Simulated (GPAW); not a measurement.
## Cu K-edge XANES of BaCu2S2 (I4/mmm)

What does one-electron theory with a core hole give for the Cu K edge of BaCu2S2 (I4/mmm)?

Main program and level: GPAW 26.7.0; X-ray absorption from dipole matrix elements to empty bands, plane-wave PAW LDA.

## Step 1: Starting point

Symmetry: I4/mmm, No. 139, tetragonal system. Conventional cell: a = 3.902 Å, b = 3.902 Å, c = 12.650 Å, α = 90.00°, β = 90.00°, γ = 90.00°. Ba has 8 S at 3.29 Å nearest. Nearest to Cu lie 4 S at 2.39 Å. Nearest to S lie 4 Cu at 2.39 Å and 4 Ba at 3.29 Å. Farther neighbours and most contacts between anions are not listed.

Structure file:

```cif
data_structure
_symmetry_space_group_name_H-M 'P 1'
_symmetry_Int_Tables_number 1
_cell_length_a 6.9006
_cell_length_b 6.9006
_cell_length_c 6.9006
_cell_angle_alpha 147.154
_cell_angle_beta 147.154
_cell_angle_gamma 47.135
_cell_volume 96.30
loop_
_atom_site_label
_atom_site_type_symbol
_atom_site_fract_x
_atom_site_fract_y
_atom_site_fract_z
_atom_site_occupancy
Ba1 Ba 0.00000 0.00000 0.00000 1
Cu2 Cu 0.25000 0.75000 0.50000 1
Cu3 Cu 0.75000 0.25000 0.50000 1
S4 S 0.35899 0.35899 0.00000 1
S5 S 0.64101 0.64101 0.00000 1
```

## Step 2: Ground state of the crystal

A plain self-consistent run shows whether there is a gap, which decides the set-up of the core-hole run.

Input file scf.py:

```python
import numpy as np
from ase import Atoms
from ase.parallel import parprint, paropen
from gpaw import GPAW, PW, FermiDirac, Mixer, MixerDif, setup_paths
from gpaw.test import gen
setup_paths.insert(0, '.')
gen('Cu', name='nch1s', xcname='LDA', corehole=(1, 0, 0), write_xml=True)
from gpaw.mpi import world
world.barrier()

atoms = Atoms('BaCu2S2',
    cell=[[-1.95096482, 1.95096482, 6.32505103],
     [1.95096482, -1.95096482, 6.32505103],
     [1.95096482, 1.95096482, -6.32505103]],
    scaled_positions=[[0, 0, 0],
     [0.25, 0.75, 0.5],
     [0.75, 0.25, 0.5],
     [0.35898888, 0.35898888, 0],
     [0.64101112, 0.64101112, 0]],
    pbc=True)
atoms.calc = calc = GPAW(legacy_gpaw=True, mode=PW(430, force_complex_dtype=True), xc='LDA', setups={1: 'nch1s'},
    kpts={'size': (9, 9, 9), 'gamma': True}, occupations=FermiDirac(0.05),
    charge=0, mixer=Mixer(0.1, 5, 50), maxiter=150,
    convergence={'density': 0.0001, 'eigenstates': 1e-6}, txt='scf.txt')
energy = atoms.get_potential_energy() + calc.get_reference_energy()
ef = calc.get_fermi_level()
out = dict(energy=energy, fermi=ef, forces=atoms.get_forces().tolist())
parprint(f'all-electron energy {energy:.4f} eV, Fermi level {ef:.4f} eV')
ev = np.array([[calc.get_eigenvalues(k, s) for k in range(len(calc.get_ibz_k_points()))] for s in range(calc.get_number_of_spins())])
out['homo'], out['lumo'], out['counts'] = ev[ev < ef].max(), ev[ev > ef].min(), sorted(set((ev < ef).sum((0, 2)).tolist()))
out['filled'] = (ev[:, 0] < ef).sum(1).tolist()
import json
with paropen('out.json', 'w') as f:
    json.dump(out, f)
```

Run with:

```bash
$ OMP_NUM_THREADS=1 mpirun -n 4 gpaw python scf.py
```

Numbers of over 12 decimals in the logs are rounded to 6 here.

The program printed:

```text
Input parameters:
  convergence: {density: 0.0001,
                eigenstates: 1e-06}
  kpts: {gamma: True,
         size: (9, 9, 9)}
  maxiter: 150
  mixer: {backend: pulay,
          beta: 0.1,
          method: separate,
          nmaxold: 5,
          weight: 50}
  mode: {ecut: 430.0,
         force_complex_dtype: True,
         name: pw}
  occupations: {fixmagmom: False,
                name: fermi-dirac,
                width: 0.05}
  setups: {1: nch1s}

Initialize ...

[... PAW data sets ...]

Reference energy: -332659.135539  # eV

Spin-paired calculation

[... convergence settings ...]
Symmetries present (total): 8
  [... symmetry matrices ...]

729 k-points: 9 x 9 x 9 Monkhorst-Pack grid
75 k-points in the irreducible part of the Brillouin zone
       k-points in crystal coordinates                weights
   0:     0.00000000    0.00000000    0.00000000          1/729
   1:     0.11111111   -0.11111111    0.00000000          4/729
   2:     0.11111111   -0.11111111    0.11111111          4/729
   3:     0.11111111    0.00000000    0.00000000          8/729
   4:     0.11111111    0.11111111   -0.11111111          2/729
   5:     0.22222222   -0.22222222    0.00000000          4/729
   6:     0.22222222   -0.22222222    0.11111111          8/729
   7:     0.22222222   -0.22222222    0.22222222          4/729
   8:     0.22222222   -0.11111111    0.00000000         16/729
   9:     0.22222222   -0.11111111    0.11111111          8/729
          ...
  74:     0.44444444    0.44444444    0.44444444          8/729

Wave functions: Plane wave expansion
  Cutoff energy: 430.000 eV
  Number of coefficients (min, max): 1930, 1982
  Pulay-stress correction: 0.000000 eV/Ang^3 (de/decut=0.000000)
  Using FFTW library
  Wavefunction extrapolation:
    Improved wavefunction reuse through dual PAW basis

Occupation numbers: Fermi-Dirac:
  width: 0.0500  # eV

Eigensolver
   Davidson(niter=2)

Densities:
  Coarse grid: 35*35*35 grid
  Fine grid: 70*70*70 grid
  Total Charge: 0.000000

Density mixing:
  Method: separate
  Backend: pulay
  Linear mixing parameter: 0.1
  old densities: 5
  Width of damping distribution: 1.1
  Damping of long wavelength oscillations: 50

[... Hamiltonian set-up ...]
Number of atoms: 5
Number of atomic orbitals: 31
Number of bands in calculation: 31
Number of valence electrons: 44
Bands to converge: occupied

... initialized

Initializing position-dependent things.

Density initialized from atomic densities
Creating initial wave functions:
  31 bands from LCAO basis set

       S

       S Cu
            Cu

       Ba

Atomic positions and initial magnetic moments

Positions:
   0 Ba     0.000000    0.000000    0.000000    ( 0.0000,  0.0000,  0.0000)
   1 Cu     1.950965    0.000000    3.162526    ( 0.0000,  0.0000,  0.0000)
   2 Cu     0.000000    1.950965    3.162526    ( 0.0000,  0.0000,  0.0000)
   3 S      0.000000   -0.000000    4.541246    ( 0.0000,  0.0000,  0.0000)
   4 S     -0.000000    0.000000    8.108856    ( 0.0000,  0.0000,  0.0000)

Unit cell:
           periodic     x           y           z      points  spacing
  1. axis:    yes   -1.950965    1.950965    6.325051    35     0.1065
  2. axis:    yes    1.950965   -1.950965    6.325051    35     0.1065
  3. axis:    yes    1.950965    1.950965   -6.325051    35     0.0788

  Lengths:   6.900638   6.900638   6.900638
  Angles:  147.154493 147.154493  47.135085

Effective grid spacing dv^(1/3) = 0.1310

iter:   1   -27.499399
iter:   2   -26.264471   -0.97  -1.29
iter:   3   -25.832431   -1.29  -1.39
iter:   4   -25.775513   -2.43  -1.51
iter:   5   -25.707909   -2.22  -1.68
iter:   6   -25.695616   -2.40  -1.89
iter:   7   -25.691022c  -3.20  -2.40
iter:   8   -25.689276c  -3.82  -2.78
iter:   9   -25.689217c  -4.98  -3.20
iter:  10   -25.689223c  -5.84  -3.36
iter:  11   -25.689204c  -5.76  -3.49
iter:  12   -25.689201c  -6.23c -3.71
iter:  13   -25.689200c  -7.15c -3.94
iter:  14   -25.689201c  -7.42c -4.06c

Converged after 14 iterations.

Dipole moment: (-0.000000, 0.000000, 0.000000) |e|*Ang

Energy contributions relative to reference atoms: (reference = -332659.135539)

Kinetic:         -3.036714
Potential:       +1.703547
External:        +0.000000
XC:             -24.534874
Entropy (-ST):   -0.000294
Local:           +0.178987
SIC:             +0.000000
--------------------------
Free energy:    -25.689348
Extrapolated:   -25.689201

Showing only first 2 kpts
 Kpt  Band  Eigenvalues  Occupancy
  0    20      7.77950    1.98483
  0    21      7.77950    1.98483
  0    22      8.15965    0.12253
  0    23      9.02153    0.00000

  1    20      7.31271    2.00000
  1    21      7.67147    1.99824
  1    22      9.02332    0.00000
  1    23      9.77524    0.00000

Fermi level: 8.02319

Gap: 0.380 eV
Transition (v -> c):
  (s=0, k=0, n=21, [0.00, 0.00, 0.00]) -> (s=0, k=0, n=22, [0.00, 0.00, 0.00])
No difference between direct/indirect transitions

Forces in eV/Ang:
  0 Ba    0.00000    0.00000    0.00000
  1 Cu    0.00000    0.00000    0.00000
  2 Cu    0.00000   -0.00000    0.00000
  3 S     0.00000    0.00000   -0.13804
  4 S     0.00000    0.00000    0.13804
Scalar-relativistic atomic LDA calculation for Cu (Copper, Z=29)
Core hole in 1s state (1s occupation: 2.0)
600 radial gridpoints.
|------------------------------------------------|
|------------------------------------------------|
[... the atom generator's iteration count ...]

Energy contributions:
-------------------------
Kinetic:    +1675.285700
XC:           -64.895881
Potential:  -3262.312180
-------------------------
Total:      -1651.922361

state      eigenvalue         ekin         rmax
-----------------------------------------------
1s^2.0 :  -324.467727   418.664247        0.034
2s^2.0 :   -38.956231    78.634526        0.197
2p^6.0 :   -33.679353    76.825479        0.158
3s^2.0 :    -4.193271    17.288793        0.614
3p^6.0 :    -2.647366    15.189343        0.619
3d^10.0:    -0.195673     9.285239        0.600
4s^1.0 :    -0.178486     1.169252        2.257
4p^0.0 :    -0.028757     0.396770        3.504
-----------------------------------------------
(units: Bohr and Hartree)

Generating PAW setup
Kinetic energy of the core from tauc = 1596.294566
Cutoffs:
rc(s)=2.200
rc(p)=2.200
rc(d)=2.000
rc(vbar)=1.800
rc(comp)=2.000
rc(nct)=2.200

Kinetic energy of the core states: 1581.264061
Charge: 0.0
Core electrons: 18.0
Valence electrons: 11.0
Pseudo-core charge: 0.387458
Shape function alpha=2.500
Pseudo-electron charge 4.216968
state    eigenvalue         norm
--------------------------------
4s(1) :    -0.178486     1.057125
*s    :     0.821514
4p(0) :    -0.028757     1.001617
*p    :     0.971243
3d(10):    -0.195673     0.277238
*d    :     0.804327
--------------------------------

Diagonalizing with gridspacing h=0.050

state   all-electron     PAW
-------------------------------
4s:      -0.178486    -0.178572
4p:      -0.028757    -0.028678
3d:      -0.195673    -0.196155
*f:                    0.071609
-------------------------------
all-electron energy -332684.8247 eV, Fermi level 8.0232 eV
```

It took 45 s on 4 MPI ranks of Intel Xeon Platinum 8488C (Sapphire Rapids), shared host; peak memory 0.26 GiB; 2.9 min of CPU time.

The mesh shows a gap of 0.38 eV, so the hole is first treated in a charged cell, without the excited electron.

## Step 3: Spectrum without a core hole, Cu atom 2

Without a hole the spectrum is the empty density of states of the right symmetry on the absorber, weighted by matrix elements. It needs only the small cell and serves as the baseline. The data set with a hole of occupation 0 only carries the core orbital.

The absorber has 4 S at 2.39 Å (tetrahedral, site symmetry -4m2).

Input file xas.py:

```python
import numpy as np
from ase import Atoms
from ase.parallel import parprint, paropen
from gpaw import GPAW, PW, FermiDirac, Mixer, MixerDif, setup_paths
from gpaw.test import gen
setup_paths.insert(0, '.')
gen('Cu', name='nch1s', xcname='LDA', corehole=(1, 0, 0), write_xml=True)
from gpaw.mpi import world
world.barrier()

atoms = Atoms('BaCu2S2',
    cell=[[-1.95096482, 1.95096482, 6.32505103],
     [1.95096482, -1.95096482, 6.32505103],
     [1.95096482, 1.95096482, -6.32505103]],
    scaled_positions=[[0, 0, 0],
     [0.25, 0.75, 0.5],
     [0.75, 0.25, 0.5],
     [0.35898888, 0.35898888, 0],
     [0.64101112, 0.64101112, 0]],
    pbc=True)
atoms.calc = calc = GPAW(legacy_gpaw=True, mode=PW(430, force_complex_dtype=True), xc='LDA', setups={1: 'nch1s'},
    kpts={'size': (9, 9, 9), 'gamma': True}, occupations=FermiDirac(0.02),
    charge=0, mixer=Mixer(0.1, 5, 50), maxiter=150,
    convergence={'density': 0.0001, 'eigenstates': 1e-6}, txt='scf.txt')
energy = atoms.get_potential_energy() + calc.get_reference_energy()
ef = calc.get_fermi_level()
out = dict(energy=energy, fermi=ef, forces=atoms.get_forces().tolist())
parprint(f'all-electron energy {energy:.4f} eV, Fermi level {ef:.4f} eV')
ev = np.array([[calc.get_eigenvalues(k, s) for k in range(len(calc.get_ibz_k_points()))] for s in range(calc.get_number_of_spins())])
out['homo'], out['lumo'], out['counts'] = ev[ev < ef].max(), ev[ev > ef].min(), sorted(set((ev < ef).sum((0, 2)).tolist()))
out['filled'] = (ev[:, 0] < ef).sum(1).tolist()

from ase.units import Ha
from gpaw.xas import dipole_matrix_elements
nb = int(calc.get_number_of_electrons() / 2) + 60
top, nb = nb, nb + 8 + nb // 12
nscf = calc.fixed_density(kpts={'size': (7, 7, 7), 'gamma': True}, nbands=nb,
    convergence={'bands': top, 'eigenstates': 5e-3}, maxiter=60, txt='nscf.txt')
cell = atoms.cell.array
ops = [cell.T @ U.T @ np.linalg.inv(cell.T) for U in nscf.wfs.kd.symmetry.op_scc]
filled = [22]  # bands filled in the ground state, by spin
E = np.arange(-25, 34, 0.1)
fwhm = np.interp(E, [4, 25], [1.55, 3.5])
Y, X, zero, highest = 0, 0, 1e9, 1e9
for spin in range(nscf.get_number_of_spins()):
    wfs = nscf.wfs
    mine = wfs.bd.get_slice()  # this rank's bands
    A = dipole_matrix_elements(wfs.setups[1])
    eps = np.zeros((wfs.kd.nibzkpts, nb))
    d = np.zeros((3, A.shape[1], wfs.kd.nibzkpts, nb), complex)
    for kpt in wfs.kpt_u:
        if kpt.s == spin and 1 in kpt.P_ani:
            eps[kpt.k, mine] = kpt.eps_n * Ha
            d[:, :, kpt.k, mine] = (kpt.weight * wfs.nspins / 2) ** 0.5 * np.inner(A, kpt.P_ani[1])
    world.sum(eps)
    world.sum(d)
    T = np.einsum('amkn,bmkn->abkn', d, d.conj()).real
    T = sum(np.einsum('ai,ijkn,bj->abkn', R, T, R) for R in ops) / len(ops)
    empty = np.ones_like(eps, bool) & (np.arange(nb) >= filled[spin])
    zero, highest = min(zero, eps[empty].min()), min(highest, eps[:, top - 1].min())
    lines = [(eps, T, empty)] if spin == 0 else lines + [(eps, T, empty)]
for eps, T, empty in lines:
    f = np.einsum('aakn->akn', T).reshape(3, -1)
    x = eps.ravel() - zero
    w = np.interp(x, E, fwhm) / 2.35482
    g = np.exp(-0.5 * ((E[:, None] - x) / w) ** 2) / (w * (2 * np.pi) ** 0.5)
    Y = Y + (f * empty.ravel()) @ g.T
    X = X + (f * ~empty.ravel()) @ g.T
out.update(E=E.round(2).tolist(), xas=Y.tolist(), xes=X.tolist(), zero=zero, valid=highest - zero, nk=len(eps), nb=nb)
for i in range(0, len(E), 10):
    parprint(f'{E[i]:7.2f}', *(f'{v:10.3e}' for v in Y[:, i]))
import json
with paropen('out.json', 'w') as f:
    json.dump(out, f)
```

Run with:

```bash
$ OMP_NUM_THREADS=1 mpirun -n 4 gpaw python xas.py
```

The program printed:

```text
Input parameters:
  convergence: {density: 0.0001,
                eigenstates: 1e-06}
  kpts: {gamma: True,
         size: (9, 9, 9)}
  maxiter: 150
  mixer: {backend: pulay,
          beta: 0.1,
          method: separate,
          nmaxold: 5,
          weight: 50}
  mode: {ecut: 430.0,
         force_complex_dtype: True,
         name: pw}
  occupations: {fixmagmom: False,
                name: fermi-dirac,
[...]
*d    :     0.804327
--------------------------------

Diagonalizing with gridspacing h=0.050

state   all-electron     PAW
-------------------------------
4s:      -0.178486    -0.178572
4p:      -0.028757    -0.028678
3d:      -0.195673    -0.196155
*f:                    0.071609
-------------------------------
all-electron energy -332684.8248 eV, Fermi level 7.9828 eV
[...]
32.00  1.609e-07  1.609e-07  1.810e-07
  33.00  1.599e-07  1.599e-07  1.898e-07
[key lines of the parts left out:]
Converged after 14 iterations.
Dipole moment: (-0.000000, 0.000000, 0.000000) |e|*Ang
Free energy:    -25.689297
Fermi level: 7.98278
```

It took 77 s on 4 MPI ranks; peak memory 0.37 GiB.

The Cu K spectrum, Cu atom 2, no core hole (energy from the lowest empty level; intensity scaled to a mean of 1 over the first 20 eV; polarised curves are means over the symmetry-equivalent atoms):

| E (eV) | isotropic | ε ⊥ c | ε ∥ c |
| --- | --- | --- | --- |
| -2.0 | 0.00 | 0.00 | 0.00 |
| -1.4 | 0.00 | 0.00 | 0.00 |
| -0.8 | 0.00 | 0.00 | 0.00 |
| -0.2 | 0.01 | 0.01 | 0.01 |
| 0.4 | 0.03 | 0.03 | 0.04 |
| 1.0 | 0.08 | 0.07 | 0.09 |
| 1.6 | 0.16 | 0.14 | 0.20 |
| 2.2 | 0.29 | 0.27 | 0.33 |
| 2.8 | 0.43 | 0.42 | 0.46 |
| 3.4 | 0.55 | 0.58 | 0.50 |
| 4.0 | 0.64 | 0.69 | 0.53 |
| 4.6 | 0.68 | 0.71 | 0.62 |
| 5.2 | 0.76 | 0.73 | 0.80 |
| 5.8 | 0.96 | 0.91 | 1.04 |
| 6.4 | 1.24 | 1.21 | 1.30 |
| 7.0 | 1.40 | 1.36 | 1.46 |
| 7.6 | 1.35 | 1.29 | 1.49 |
| 8.2 | 1.23 | 1.13 | 1.42 |
| 8.8 | 1.12 | 1.02 | 1.32 |
| 9.4 | 1.07 | 0.99 | 1.22 |
| 10.0 | 1.08 | 1.04 | 1.16 |
| 10.6 | 1.14 | 1.14 | 1.14 |
| 11.2 | 1.20 | 1.23 | 1.14 |
| 11.8 | 1.24 | 1.30 | 1.12 |
| 12.4 | 1.27 | 1.35 | 1.11 |
| 13.0 | 1.29 | 1.38 | 1.11 |
| 13.6 | 1.30 | 1.39 | 1.12 |
| 14.2 | 1.28 | 1.36 | 1.11 |
| 14.8 | 1.24 | 1.31 | 1.09 |
| 15.4 | 1.22 | 1.29 | 1.09 |
| 16.0 | 1.23 | 1.28 | 1.13 |
| 16.6 | 1.25 | 1.28 | 1.20 |
| 17.2 | 1.27 | 1.27 | 1.28 |
| 17.8 | 1.28 | 1.25 | 1.33 |
| 18.4 | 1.27 | 1.23 | 1.34 |
| 19.0 | 1.24 | 1.20 | 1.32 |
| 19.6 | 1.22 | 1.18 | 1.29 |
| 20.2 | 1.21 | 1.19 | 1.27 |
| 20.8 | 1.23 | 1.22 | 1.27 |
| 21.4 | 1.26 | 1.26 | 1.27 |
| 22.0 | 1.28 | 1.29 | 1.27 |
| 22.6 | 1.27 | 1.28 | 1.25 |
| 23.2 | 1.24 | 1.25 | 1.24 |
| 23.8 | 1.21 | 1.20 | 1.22 |
| 24.4 | 1.18 | 1.16 | 1.22 |
| 25.0 | 1.17 | 1.15 | 1.21 |
| 25.6 | 1.17 | 1.15 | 1.20 |
| 26.2 | 1.18 | 1.17 | 1.19 |
| 26.8 | 1.20 | 1.22 | 1.17 |
| 27.4 | 1.22 | 1.26 | 1.14 |
| 28.0 | 1.23 | 1.29 | 1.11 |
| 28.6 | 1.22 | 1.29 | 1.08 |
| 29.2 | 1.18 | 1.24 | 1.05 |
| 29.8 | 1.12 | 1.17 | 1.03 |
| 30.4 | 1.07 | 1.09 | 1.03 |

Main maxima below 30 eV (height): 7.2 eV (1.40), 13.4 eV (1.30), 17.8 eV (1.28), 22.2 eV (1.28) and 28.0 eV (1.23). A K edge sees empty p states on the absorber.

The same matrix elements for filled bands give the Cu K emission of Cu atom 2 (ground-state approximation; energy from the lowest empty level, largest value 1):

| E (eV) | emission |
| --- | --- |
| -24.00 | 0.00 |
| -23.25 | 0.00 |
| -22.50 | 0.00 |
| -21.75 | 0.00 |
| -21.00 | 0.00 |
| -20.25 | 0.00 |
| -19.50 | 0.00 |
| -18.75 | 0.00 |
| -18.00 | 0.00 |
| -17.25 | 0.00 |
| -16.50 | 0.00 |
| -15.75 | 0.01 |
| -15.00 | 0.03 |
| -14.25 | 0.08 |
| -13.50 | 0.15 |
| -12.75 | 0.17 |
| -12.00 | 0.07 |
| -11.25 | 0.01 |
| -10.50 | 0.00 |
| -9.75 | 0.00 |
| -9.00 | 0.00 |
| -8.25 | 0.00 |
| -7.50 | 0.01 |
| -6.75 | 0.08 |
| -6.00 | 0.29 |
| -5.25 | 0.68 |
| -4.50 | 1.00 |
| -3.75 | 0.69 |
| -3.00 | 0.39 |
| -2.25 | 0.40 |
| -1.50 | 0.45 |
| -0.75 | 0.33 |
| 0.00 | 0.11 |
| 0.75 | 0.01 |
| 1.50 | 0.00 |
| 2.25 | 0.00 |
| 3.00 | 0.00 |

Emission maxima: -13.0 eV (0.18), -4.4 eV (1.00) and -1.4 eV (0.45).

## Step 4: Supercell without a hole, the energy reference

The photon energy needs a difference of total energies, so the cell and mesh of the coming hole run are first run without a hole.

Edit scf.py of step 2 so:

```diff
@@ -10,14 +10,19 @@
 
-atoms = Atoms('BaCu2S2',
-    cell=[[-1.95096482, 1.95096482, 6.32505103],
-     [1.95096482, -1.95096482, 6.32505103],
-     [1.95096482, 1.95096482, -6.32505103]],
+atoms = Atoms('Ba2Cu4S4',
+    cell=[[3.90192964, -3.90192964, 0],
+     [3.90192964, 3.90192964, 0],
+     [-1.95096482, 1.95096482, 6.32505103]],
     scaled_positions=[[0, 0, 0],
-     [0.25, 0.75, 0.5],
-     [0.75, 0.25, 0.5],
-     [0.35898888, 0.35898888, 0],
-     [0.64101112, 0.64101112, 0]],
+     [0.5, 0.5, 0],
+     [0.5, 0.25, 0.5],
+     [0, 0.75, 0.5],
+     [0, 0.25, 0.5],
+     [0.5, 0.75, 0.5],
+     [0.35898888, 0, 0.71797776],
+     [0.85898888, 0.5, 0.71797776],
+     [0.64101112, 0, 0.28202224],
+     [0.14101112, 0.5, 0.28202224]],
     pbc=True)
-atoms.calc = calc = GPAW(legacy_gpaw=True, mode=PW(430, force_complex_dtype=True), xc='LDA', setups={1: 'nch1s'},
-    kpts={'size': (9, 9, 9), 'gamma': True}, occupations=FermiDirac(0.05),
+atoms.calc = calc = GPAW(legacy_gpaw=True, mode=PW(430, force_complex_dtype=True), xc='LDA', setups={2: 'nch1s'},
+    kpts={'size': (4, 3, 4), 'gamma': True}, occupations=FermiDirac(0.02),
     charge=0, mixer=Mixer(0.1, 5, 50), maxiter=150,
```

Run with:

```bash
$ OMP_NUM_THREADS=1 mpirun -n 4 gpaw python scf.py
```

The program printed:

```text
Input parameters:
  convergence: {density: 0.0001,
                eigenstates: 1e-06}
  kpts: {gamma: True,
         size: (4, 3, 4)}
  maxiter: 150
  mixer: {backend: pulay,
          beta: 0.1,
          method: separate,
          nmaxold: 5,
          weight: 50}
  mode: {ecut: 430.0,
         force_complex_dtype: True,
         name: pw}
  occupations: {fixmagmom: False,
                name: fermi-dirac,
[...]
*s    :     0.821514
4p(0) :    -0.028757     1.001617
*p    :     0.971243
3d(10):    -0.195673     0.277238
*d    :     0.804327
--------------------------------

Diagonalizing with gridspacing h=0.050

state   all-electron     PAW
-------------------------------
4s:      -0.178486    -0.178572
4p:      -0.028757    -0.028678
3d:      -0.195673    -0.196155
*f:                    0.071609
-------------------------------
all-electron energy -665369.6449 eV, Fermi level 7.9788 eV
[key lines of the parts left out:]
Converged after 15 iterations.
Dipole moment: (-0.000000, -0.000000, -0.000000) |e|*Ang
Free energy:    -51.373813
Fermi level: 7.97880
```

Run time: 26 s. Hardware: 4 MPI ranks; peak memory 0.26 GiB.

Reference energy: -665369.645 eV with the cores included.

(Continued in part 2 of 3.)

[Banner, clock and machine lines of the logs are left out without a mark of their own.]

[Logs are printed without paths, hosts, clocks, repeated set-up lines and the standing remarks that a program may print on its own settings, such as how far it seeks lower states.]

[Hosts, paths, dates, database ids (printed as entryN), source tags and the programs' standing remarks are cut or masked in the printed files.]

[Lists of maxima count a maximum above −3 eV only where it reaches 4 % of the highest in the window and stands out from its surroundings by 2 % of it (1.5 % where it reaches 55 %); shoulders and weaker maxima are passed over, and of the rest the first, up to two pre-edge ones and the few strongest are named.]
